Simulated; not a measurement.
**Cl on Al(100): change of the work function**

How does Cl on the hollow site change the work function of Al(100) as the layer fills?

Method: plane-wave DFT, PBE, built-in PAW, in the first sound run; inputs show where later runs differ.

## 1. The structure

The cell holds 4 atoms: 4 Al. Cell: a = 2.864 Å, b = 2.864 Å, c = 24.075 Å, α = 90.0°, β = 90.0°, γ = 90.0°. Vacuum lies along c.

## 2. The clean slab

The bare slab comes first, as the zero from which every change is counted. The two lowest layers are held at bulk places and the upper ones relax. The dipole correction removes the false field that a one-sided slab makes across the periodic vacuum, so each face gets a flat vacuum level of its own.

input.yaml reads:

```yaml
crystal:
  lattice:
    - [2.8637824638, 0.0, 0.0]
    - [0.0, 2.8637824638, 0.0]
    - [0.0, 0.0, 24.075]
  atoms:
    - { symbol: Al, position: [0.5, 0.5, 0.3738317757] }
    - { symbol: Al, position: [0.0, 0.0, 0.4579439252] }
    - { symbol: Al, position: [0.5, 0.5, 0.5420560748] }
    - { symbol: Al, position: [0.0, 0.0, 0.6261682243] }
kpoints:
  mp_grid: { grid: [10, 10, 1] }
hamiltonian:
  xc: pbe
scf:
  occupations: { method: fermi_dirac, width: 0.1 }
  convergence: { dr2_threshold: 1.0e-08 }
efield:
  axis: 3
  dipole_correction: true
  ramp_position: 0.97
  ramp_width: 0.06
relax:
  f_tol: 0.02
  max_steps: 60
  constraints: [{ sites: [0, 1] }]
output:
  write_potential: true
  write_density: true
  volumetric_format: npy
```

On the command line:

```sh
$ dft run input.yaml --threads 4 --pin off --max-ram 6144MiB --backend cpu --events-out ev --progress --plain --runs-dir out
```

Numbers of over 12 decimals in the logs are rounded to 6 here.

The log of the run:

```text
Engine: dft, aarch64-unknown-linux-gnu
Pseudopotentials: kind: paw
Pseudopotential: Al, paw, valence charge 3, recommended cutoff 420 eV (normal), Al.paw
Functional definition: PBE
  parameter kappa = 0.804
  parameter beta = 0.066725
  exchange = pbe_x(kappa = kappa, mu = beta*pi^2/3)
  correlation = pbe_c(beta = beta)
Crystal: 4 atoms, lattice volume = 197.445 Å³
Basis set: ecut = 420 eV, 3877 PW (Γ), exchange–correlation on 40×40×324 points (8 copies of the dense FFT grid, shifted against one another)
Bands: 10, of which v1, the nominal top of the filled ones, is band 6 counted from 1 (5 counted from 0)
Symmetry: 8 space group operations
k-points: 21 of 100
Non-local potential: Al, projectors of the file, l = 0: 2, l = 1: 2, l = 2: 1
PAW form: soft (Blöchl's): semilocal exchange-correlation on the pseudo side does not see the compensation charge
PAW one-centre angular grid: Al, 110 points (default); XC on 64 Gauss nodes
Initial density: superposition of atomic densities (neutral atoms: chi_scale 0, normalization atom), corrected by the library's trained network
Initial wavefunctions: pseudopotential atomic-orbital guess
Functional: x = pbe(κ = 0.804, μ = 0.219515), c = pbe(β = 0.066725)
SCF iter   1: F=—  HF=-2149.024311 eV  |F-HF|=—  |Δ(HF+E_count)|=         —  Δρ=1.17e-3  dr2=6.88e-3  ethr=1.77e-3  p=0.000 e·Å  D=4.85e-14 V/Å  ΔV_dip=-0.00 eV  dr2_dipole=2.43e-11  V_vac-E_F(+/−)=4.18/4.18 eV  ⟨swp⟩=8.0  Hψ=1869  notcnv=0
efield: sawtooth ramp at fractional position 0.9700 (set: `efield.ramp_position`, or a place that a band, a saddle search or an elastic batch's reference lends), width 0.0600; the density the first Hamiltonian is built on has a dipole p = 0.000 e·Å; the dipole correction subtracts the counter field D = 4.85e-14 V/Å, which shifts the + side's vacuum level by -0.00 eV against the − side's; the planar-averaged density in the ramp window peaks in size at 7.4e-6 e/Å³
preconditioner: auto → LDOS  [metal: Δε(μ)=0.082 eV  Ē_g=6.208 eV  σ=0.100 eV  W_gap=0.20  n_scr=12 (ndim 8)  ℏωp=9.2 eV  f_vac=0.539  D(μ)=2.20/eV (n_scr^D=10)  β→1.0]
SCF iter   2: F=—  HF=-2149.023751 eV  |F-HF|=—  |Δ(HF+E_count)|=   5.60e-4  Δρ=3.01e-4  dr2=2.23e-4  ethr=5.73e-5  p=0.000 e·Å  D=1.54e-5 V/Å  ΔV_dip=-0.00 eV  dr2_dipole=4.74e-10  V_vac-E_F(+/−)=4.35/4.35 eV  ⟨swp⟩=2.4  Hψ=510  notcnv=0
SCF iter   3: F=—  HF=-2149.023943 eV  |F-HF|=—  |Δ(HF+E_count)|=   1.92e-4  Δρ=9.38e-5  dr2=6.22e-5  ethr=1.86e-6  p=0.000 e·Å  D=9.18e-7 V/Å  ΔV_dip=-0.00 eV  dr2_dipole=4.36e-13  V_vac-E_F(+/−)=4.35/4.35 eV  ⟨swp⟩=2.4  Hψ=387  notcnv=0
SCF iter   4: F=—  HF=-2149.024117 eV  |F-HF|=—  |Δ(HF+E_count)|=   1.74e-4  Δρ=2.94e-5  dr2=1.97e-6  ethr=5.18e-7  p=0.000 e·Å  D=1.50e-6 V/Å  ΔV_dip=-0.00 eV  dr2_dipole=3.61e-11  V_vac-E_F(+/−)=4.35/4.35 eV  ⟨swp⟩=2.6  Hψ=340  notcnv=0
SCF iter   5: F=—  HF=-2149.024120 eV  |F-HF|=—  |Δ(HF+E_count)|=   3.15e-6  Δρ=4.03e-6  dr2=7.98e-8  ethr=1.64e-8  p=0.000 e·Å  D=4.32e-7 V/Å  ΔV_dip=-0.00 eV  dr2_dipole=1.45e-12  V_vac-E_F(+/−)=4.35/4.35 eV  ⟨swp⟩=2.5  Hψ=386  notcnv=0
SCF iter   6: F=-2149.024120 eV  HF=-2149.024120 eV  |F-HF|=6.94e-9  |Δ(HF+E_count)|=   8.29e-8  Δρ=5.83e-7  dr2=2.88e-9  ethr=8.33e-11  p=-0.000 e·Å  D=-3.86e-8 V/Å  ΔV_dip=0.00 eV  dr2_dipole=1.35e-13  V_vac-E_F(+/−)=4.34/4.34 eV  ⟨swp⟩=10.0  Hψ=1476  notcnv=0
SCF 1 converged in 6 iterations: F = -2149.024120 eV  dr2 = 2.88e-9
  greatest PAW one-centre occupation: 0.476 electrons in one spin orbital (limit 2), on the Al atom at site 3 (counted from 0), in its partial waves of l = 0
relax step   1: F+E_penalty+E_count = -2149.02412048 eV  Δ(F+E_penalty+E_count) = +0.000e0 eV  max|allowed force component| = 1.720e-1 eV/Å  Δτ_max = 0.0000 Å  (6 SCF iters, accepted)
Initial density: handed on by an earlier stage of this run
Initial wavefunctions: those handed on with the density
iter 1 solved again at ethr=9.27e-4 eV; its pass at ethr=3.10e-3 eV (dr2=1.11e-1 eV) is discarded
SCF iter   1: F=—  HF=-2149.049538 eV  |F-HF|=—  |Δ(HF+E_count)|=         —  Δρ=2.50e-3  dr2=1.04e-1  ethr=9.27e-4  p=-0.000 e·Å  D=-4.67e-8 V/Å  ΔV_dip=0.00 eV  dr2_dipole=1.41e-2  V_vac-E_F(+/−)=4.34/4.34 eV  ⟨swp⟩=1.3  Hψ=1606  notcnv=0
efield: sawtooth ramp at fractional position 0.9700 (set: `efield.ramp_position`, or a place that a band, a saddle search or an elastic batch's reference lends), width 0.0600; the density the first Hamiltonian is built on has a dipole p = -0.000 e·Å; the dipole correction subtracts the counter field D = -4.67e-8 V/Å, which shifts the + side's vacuum level by +0.00 eV against the − side's; the planar-averaged density in the ramp window peaks in size at 1.1e-7 e/Å³
preconditioner: auto → LDOS  [metal: Δε(μ)=0.106 eV  Ē_g=6.100 eV  σ=0.100 eV  W_gap=0.25  n_scr=12 (ndim 8)  ℏωp=9.2 eV  f_vac=0.527  D(μ)=2.23/eV (n_scr^D=10)  β→1.0]
SCF iter   2: F=—  HF=-2149.038888 eV  |F-HF|=—  |Δ(HF+E_count)|=   1.07e-2  Δρ=7.61e-4  dr2=1.54e-2  ethr=8.68e-4  p=0.001 e·Å  D=5.53e-4 V/Å  ΔV_dip=-0.01 eV  dr2_dipole=4.23e-3  V_vac-E_F(+/−)=4.33/4.34 eV  ⟨swp⟩=1.9  Hψ=258  notcnv=0
SCF iter   3: F=—  HF=-2149.038249 eV  |F-HF|=—  |Δ(HF+E_count)|=   6.39e-4  Δρ=2.45e-4  dr2=3.33e-4  ethr=1.28e-4  p=0.001 e·Å  D=9.29e-4 V/Å  ΔV_dip=-0.02 eV  dr2_dipole=3.91e-5  V_vac-E_F(+/−)=4.31/4.33 eV  ⟨swp⟩=1.9  Hψ=298  notcnv=0
SCF iter   4: F=—  HF=-2149.038312 eV  |F-HF|=—  |Δ(HF+E_count)|=   6.30e-5  Δρ=5.07e-5  dr2=4.31e-5  ethr=2.78e-6  p=0.001 e·Å  D=7.18e-4 V/Å  ΔV_dip=-0.02 eV  dr2_dipole=1.95e-6  V_vac-E_F(+/−)=4.31/4.32 eV  ⟨swp⟩=2.3  Hψ=358  notcnv=0
SCF iter   5: F=—  HF=-2149.038506 eV  |F-HF|=—  |Δ(HF+E_count)|=   1.95e-4  Δρ=1.29e-5  dr2=3.67e-6  ethr=3.59e-7  p=0.001 e·Å  D=8.74e-4 V/Å  ΔV_dip=-0.02 eV  dr2_dipole=7.27e-7  V_vac-E_F(+/−)=4.30/4.33 eV  ⟨swp⟩=2.0  Hψ=299  notcnv=0
SCF iter   6: F=—  HF=-2149.038507 eV  |F-HF|=—  |Δ(HF+E_count)|=   2.85e-7  Δρ=2.55e-6  dr2=1.16e-7  ethr=3.06e-8  p=0.001 e·Å  D=9.04e-4 V/Å  ΔV_dip=-0.02 eV  dr2_dipole=2.42e-8  V_vac-E_F(+/−)=4.30/4.32 eV  ⟨swp⟩=1.7  Hψ=266  notcnv=0
SCF iter   7: F=-2149.038507 eV  HF=-2149.038507 eV  |F-HF|=3.65e-9  |Δ(HF+E_count)|=   5.32e-8  Δρ=6.84e-7  dr2=2.94e-9  ethr=8.33e-11  p=0.001 e·Å  D=9.18e-4 V/Å  ΔV_dip=-0.02 eV  dr2_dipole=3.74e-11  V_vac-E_F(+/−)=4.30/4.32 eV  ⟨swp⟩=9.9  Hψ=1462  notcnv=0
SCF 2 converged in 7 iterations: F = -2149.038507 eV  dr2 = 2.94e-9
  greatest PAW one-centre occupation: 0.478 electrons in one spin orbital (limit 2), on the Al atom at site 3 (counted from 0), in its partial waves of l = 0
relax step   2: F+E_penalty+E_count = -2149.03850683 eV  Δ(F+E_penalty+E_count) = -1.439e-2 eV  max|allowed force component| = 6.225e-2 eV/Å  Δτ_max = 0.1950 Å  (7 SCF iters, accepted)
SCF iter   1: F=—  HF=-2149.042203 eV  |F-HF|=—  |Δ(HF+E_count)|=         —  Δρ=7.85e-4  dr2=9.68e-3  ethr=9.80e-4  p=0.001 e·Å  D=9.18e-4 V/Å  ΔV_dip=-0.02 eV  dr2_dipole=1.86e-3  V_vac-E_F(+/−)=4.30/4.32 eV  ⟨swp⟩=3.7  Hψ=921  notcnv=0
efield: sawtooth ramp at fractional position 0.9700 (set: `efield.ramp_position`, or a place that a band, a saddle search or an elastic batch's reference lends), width 0.0600; the density the first Hamiltonian is built on has a dipole p = 0.001 e·Å; the dipole correction subtracts the counter field D = 9.18e-4 V/Å, which shifts the + side's vacuum level by -0.02 eV against the − side's; the planar-averaged density in the ramp window peaks in size at 7.4e-8 e/Å³
preconditioner: auto → LDOS  [metal: Δε(μ)=0.147 eV  Ē_g=6.146 eV  σ=0.100 eV  W_gap=0.33  n_scr=12 (ndim 8)  ℏωp=9.2 eV  f_vac=0.533  D(μ)=2.19/eV (n_scr^D=10)  β→1.0]
SCF iter   2: F=—  HF=-2149.040947 eV  |F-HF|=—  |Δ(HF+E_count)|=   1.26e-3  Δρ=2.24e-4  dr2=8.62e-4  ethr=8.07e-5  p=0.001 e·Å  D=8.33e-4 V/Å  ΔV_dip=-0.02 eV  dr2_dipole=1.53e-4  V_vac-E_F(+/−)=4.31/4.33 eV  ⟨swp⟩=2.3  Hψ=465  notcnv=0
SCF iter   3: F=—  HF=-2149.040913 eV  |F-HF|=—  |Δ(HF+E_count)|=   3.35e-5  Δρ=6.24e-5  dr2=2.47e-5  ethr=7.18e-6  p=0.001 e·Å  D=5.61e-4 V/Å  ΔV_dip=-0.01 eV  dr2_dipole=1.77e-6  V_vac-E_F(+/−)=4.31/4.33 eV  ⟨swp⟩=1.9  Hψ=295  notcnv=0
SCF iter   4: F=—  HF=-2149.041096 eV  |F-HF|=—  |Δ(HF+E_count)|=   1.83e-4  Δρ=1.32e-5  dr2=1.63e-6  ethr=2.06e-7  p=0.001 e·Å  D=6.55e-4 V/Å  ΔV_dip=-0.02 eV  dr2_dipole=1.35e-8  V_vac-E_F(+/−)=4.31/4.33 eV  ⟨swp⟩=2.4  Hψ=356  notcnv=0
SCF iter   5: F=—  HF=-2149.041096 eV  |F-HF|=—  |Δ(HF+E_count)|=   1.21e-7  Δρ=3.47e-6  dr2=9.30e-8  ethr=1.36e-8  p=0.001 e·Å  D=6.42e-4 V/Å  ΔV_dip=-0.02 eV  dr2_dipole=6.06e-9  V_vac-E_F(+/−)=4.32/4.33 eV  ⟨swp⟩=2.4  Hψ=331  notcnv=0
SCF iter   6: F=-2149.041096 eV  HF=-2149.041096 eV  |F-HF|=7.26e-9  |Δ(HF+E_count)|=   5.72e-8  Δρ=7.77e-7  dr2=3.09e-9  ethr=8.33e-11  p=0.001 e·Å  D=6.39e-4 V/Å  ΔV_dip=-0.02 eV  dr2_dipole=4.66e-11  V_vac-E_F(+/−)=4.32/4.33 eV  ⟨swp⟩=9.5  Hψ=1429  notcnv=0
SCF 3 converged in 6 iterations: F = -2149.041096 eV  dr2 = 3.09e-9
relax step   3: F+E_penalty+E_count = -2149.04109648 eV  Δ(F+E_penalty+E_count) = -2.590e-3 eV  max|allowed force component| = 1.518e-2 eV/Å  Δτ_max = 0.0640 Å  (6 SCF iters, accepted)
NSCF: frozen V_eff on 21 k-points
the search or the solves at the SCF's close seem to have found levels that the self-consistency loop had missed (the run counts 1). By its estimate they hold under 1e-12 electrons; where the run keeps them, the occupations were computed again with them
WARN: The output density's exchange-correlation potential varies sharply where the density is thin. Do not read a vacuum level from v_tot or v_xc, or from such a field of the output density. On a cell that repeats whose density bears no net charge and no dipole along the vacuum's axis use v_es (v_loc + v_h of the components); under efield.dipole_correction with no amplitude use v_es + v_field, which holds any externa [...]
SCF converged after 6 iterations
Free energy (F): -2149.041096 eV
Harris-Foulkes:  -2149.041096 eV  (|F-HF|=7.26e-9)
Internal energy: -2148.971543 eV  (E = F + TS)
E sigma→0 (E₀):  -2149.006320 eV
Entropy (-TS):   -0.069553 eV (-17.388 meV/atom)
Fermi energy:    -0.159494 eV
Dipole field:    D = 0.000648 V/Å  (p = 0.000708 e·Å, saw-weighted, corrected)
Work function:   Φ+ = 4.3154 eV   Φ− = 4.3310 eV
Levels:          The Fermi level and band energies are counted from a zero that moves with the ramp; work functions are not
--- Per-component energies (eV) ---
  E_band       = -49.959343
  E_kinetic    = 84.921118
  E_local      = -2702.669755  (includes V_loc(G=0)·N_el)
  E_nonlocal   = 41.869471
  E_hartree    = 1325.791509
  E_xc         = -155.529253
  E_vxc        = -111.249436  (∫ρ·V_xc dr)
  E_paw        = -1869.047449  (= ΣΔE_a)
  E_vpaw       = -14.412949  (= ΣTr[D̂ρ^β])
  E_aug_tail   = -0.000008  (compensation charges beyond the density's cutoff)
  E_efield     = 0.000000  (sawtooth field / dipole correction)
  E_vefield    = -0.000410  (∫n·V_field dr)
  E_ewald      = 1125.692823
  E_smearing   = -0.069553  (= −TS)
  E_closure    = -0.000000  (closes the sum)
  Σ components = -2149.041096   (vs F -2149.041096, Δ=0.00e0)
--- Forces (eV/Å), atoms counted from 1 ---
  atom   1  Al    -0.00000000     0.00000000    -0.15943976
  atom   2  Al     0.00000000     0.00000000     0.13715351
  atom   3  Al    -0.00000000     0.00000000     0.01517768
  atom   4  Al    -0.00000000     0.00000000     0.00710670
  max |Σ_I F_I| component: 1.87e-6 eV/Å
--- Band table (eV; the first three rows and the last of 21) ---
  k-point 0: bands = ["-10.6376", "-9.3450", "-7.2131", "-4.4968", "-2.1719", "1.1678", "3.2419", "4.1184", "4.3728", "5.6490"]
  k-point 1: bands = ["-10.4577", "-9.1665", "-7.0365", "-4.3210", "-2.0045", "1.3310", "3.1663", "3.4145", "4.2998", "4.3254"]
  k-point 2: bands = ["-9.9196", "-8.6325", "-6.5080", "-3.7958", "-1.5046", "0.4087", "1.6347", "1.8723", "3.6938", "3.9629"]
  k-point 20: bands = ["-2.4891", "-2.4891", "-1.3042", "-1.3042", "-1.1920", "-1.1471", "0.1437", "0.1840", "0.7076", "0.7076"]
--- Relaxed structure (3 steps of the walk, 3 accepted, 0 SCFs on fresh bases) ---
  F+E_penalty+E_count = -2149.04109648 eV   max|allowed force component| = 1.518e-2 eV/Å
  atoms:
    - { symbol: Al, position: [0.5, 0.5, 0.373832] }
    - { symbol: Al, position: [0.0, 0.0, 0.457944] }
    - { symbol: Al, position: [0.5, 0.5, 0.545374] }
    - { symbol: Al, position: [0, 0.0, 0.631610] }
```

The job ended after 3.9 s (4 threads of Arm Neoverse V1, shared host; peak memory 0.38 GiB; 14 s of CPU time).

Step by step:

| step | energy less that of the first step (eV) | largest force component (eV/Å) |
| --- | --- | --- |
| 1 | 0.0000 | 0.1720 |
| 2 | -0.0144 | 0.0623 |
| 3 | -0.0170 | 0.0152 |

The run keeps the 8 symmetry operations that it works with, so distortions that break them were not tested.

The atoms that moved most (Å):

| atom | dx | dy | dz | length |
| --- | --- | --- | --- | --- |
| Al4 | 0.000 | 0.000 | 0.131 | 0.131 |
| Al3 | 0.000 | 0.000 | 0.080 | 0.080 |

Numbers from this step:

```
energy at zero smearing   : -2149.0063 eV
work function, upper face : 4.315 eV
dipole along the normal   : 7.08e-4 e·Å
```

Running mean over 2.025 Å of the planar mean; the ramp of the sawtooth is left out. Electron's electrostatic potential energy less the Fermi level against z:

| z (Å) | electron's electrostatic potential energy less the Fermi level (eV) |
| --- | --- |
| 3 | 4.33 |
| 4 | 4.33 |
| 5 | 4.33 |
| 6 | 4.27 |
| 7 | 3.54 |
| 8 | -0.456 |
| 9 | -4.11 |
| 10 | -4.56 |
| 11 | -4.57 |
| 12 | -4.31 |
| 13 | -4.47 |
| 14 | -4.35 |
| 15 | -4.21 |
| 16 | -1.43 |
| 17 | 3.03 |
| 18 | 4.21 |
| 19 | 4.31 |
| 20 | 4.31 |
| 21 | 4.32 |

The relaxation took 3 steps and lowered the energy by 0.017 eV; the largest force on the free atoms ends at 0.015 eV/Å.

The work function of the upper face is 4.32 eV.

(Continued in part 2 of 5.)

[Logs are printed without paths, hosts, clocks, repeated set-up lines and the standing remarks that a program may print on its own settings, such as how far it seeks lower states.]

[Hosts, paths, dates, database ids (printed as entryN), source tags and the programs' standing remarks are cut or masked in the printed files.]

[Maps of the electrostatic potential energy from the program leave out the sawtooth potential of an applied field or a dipole correction, so their vacuum need not be flat; planar profiles and work functions include it.]
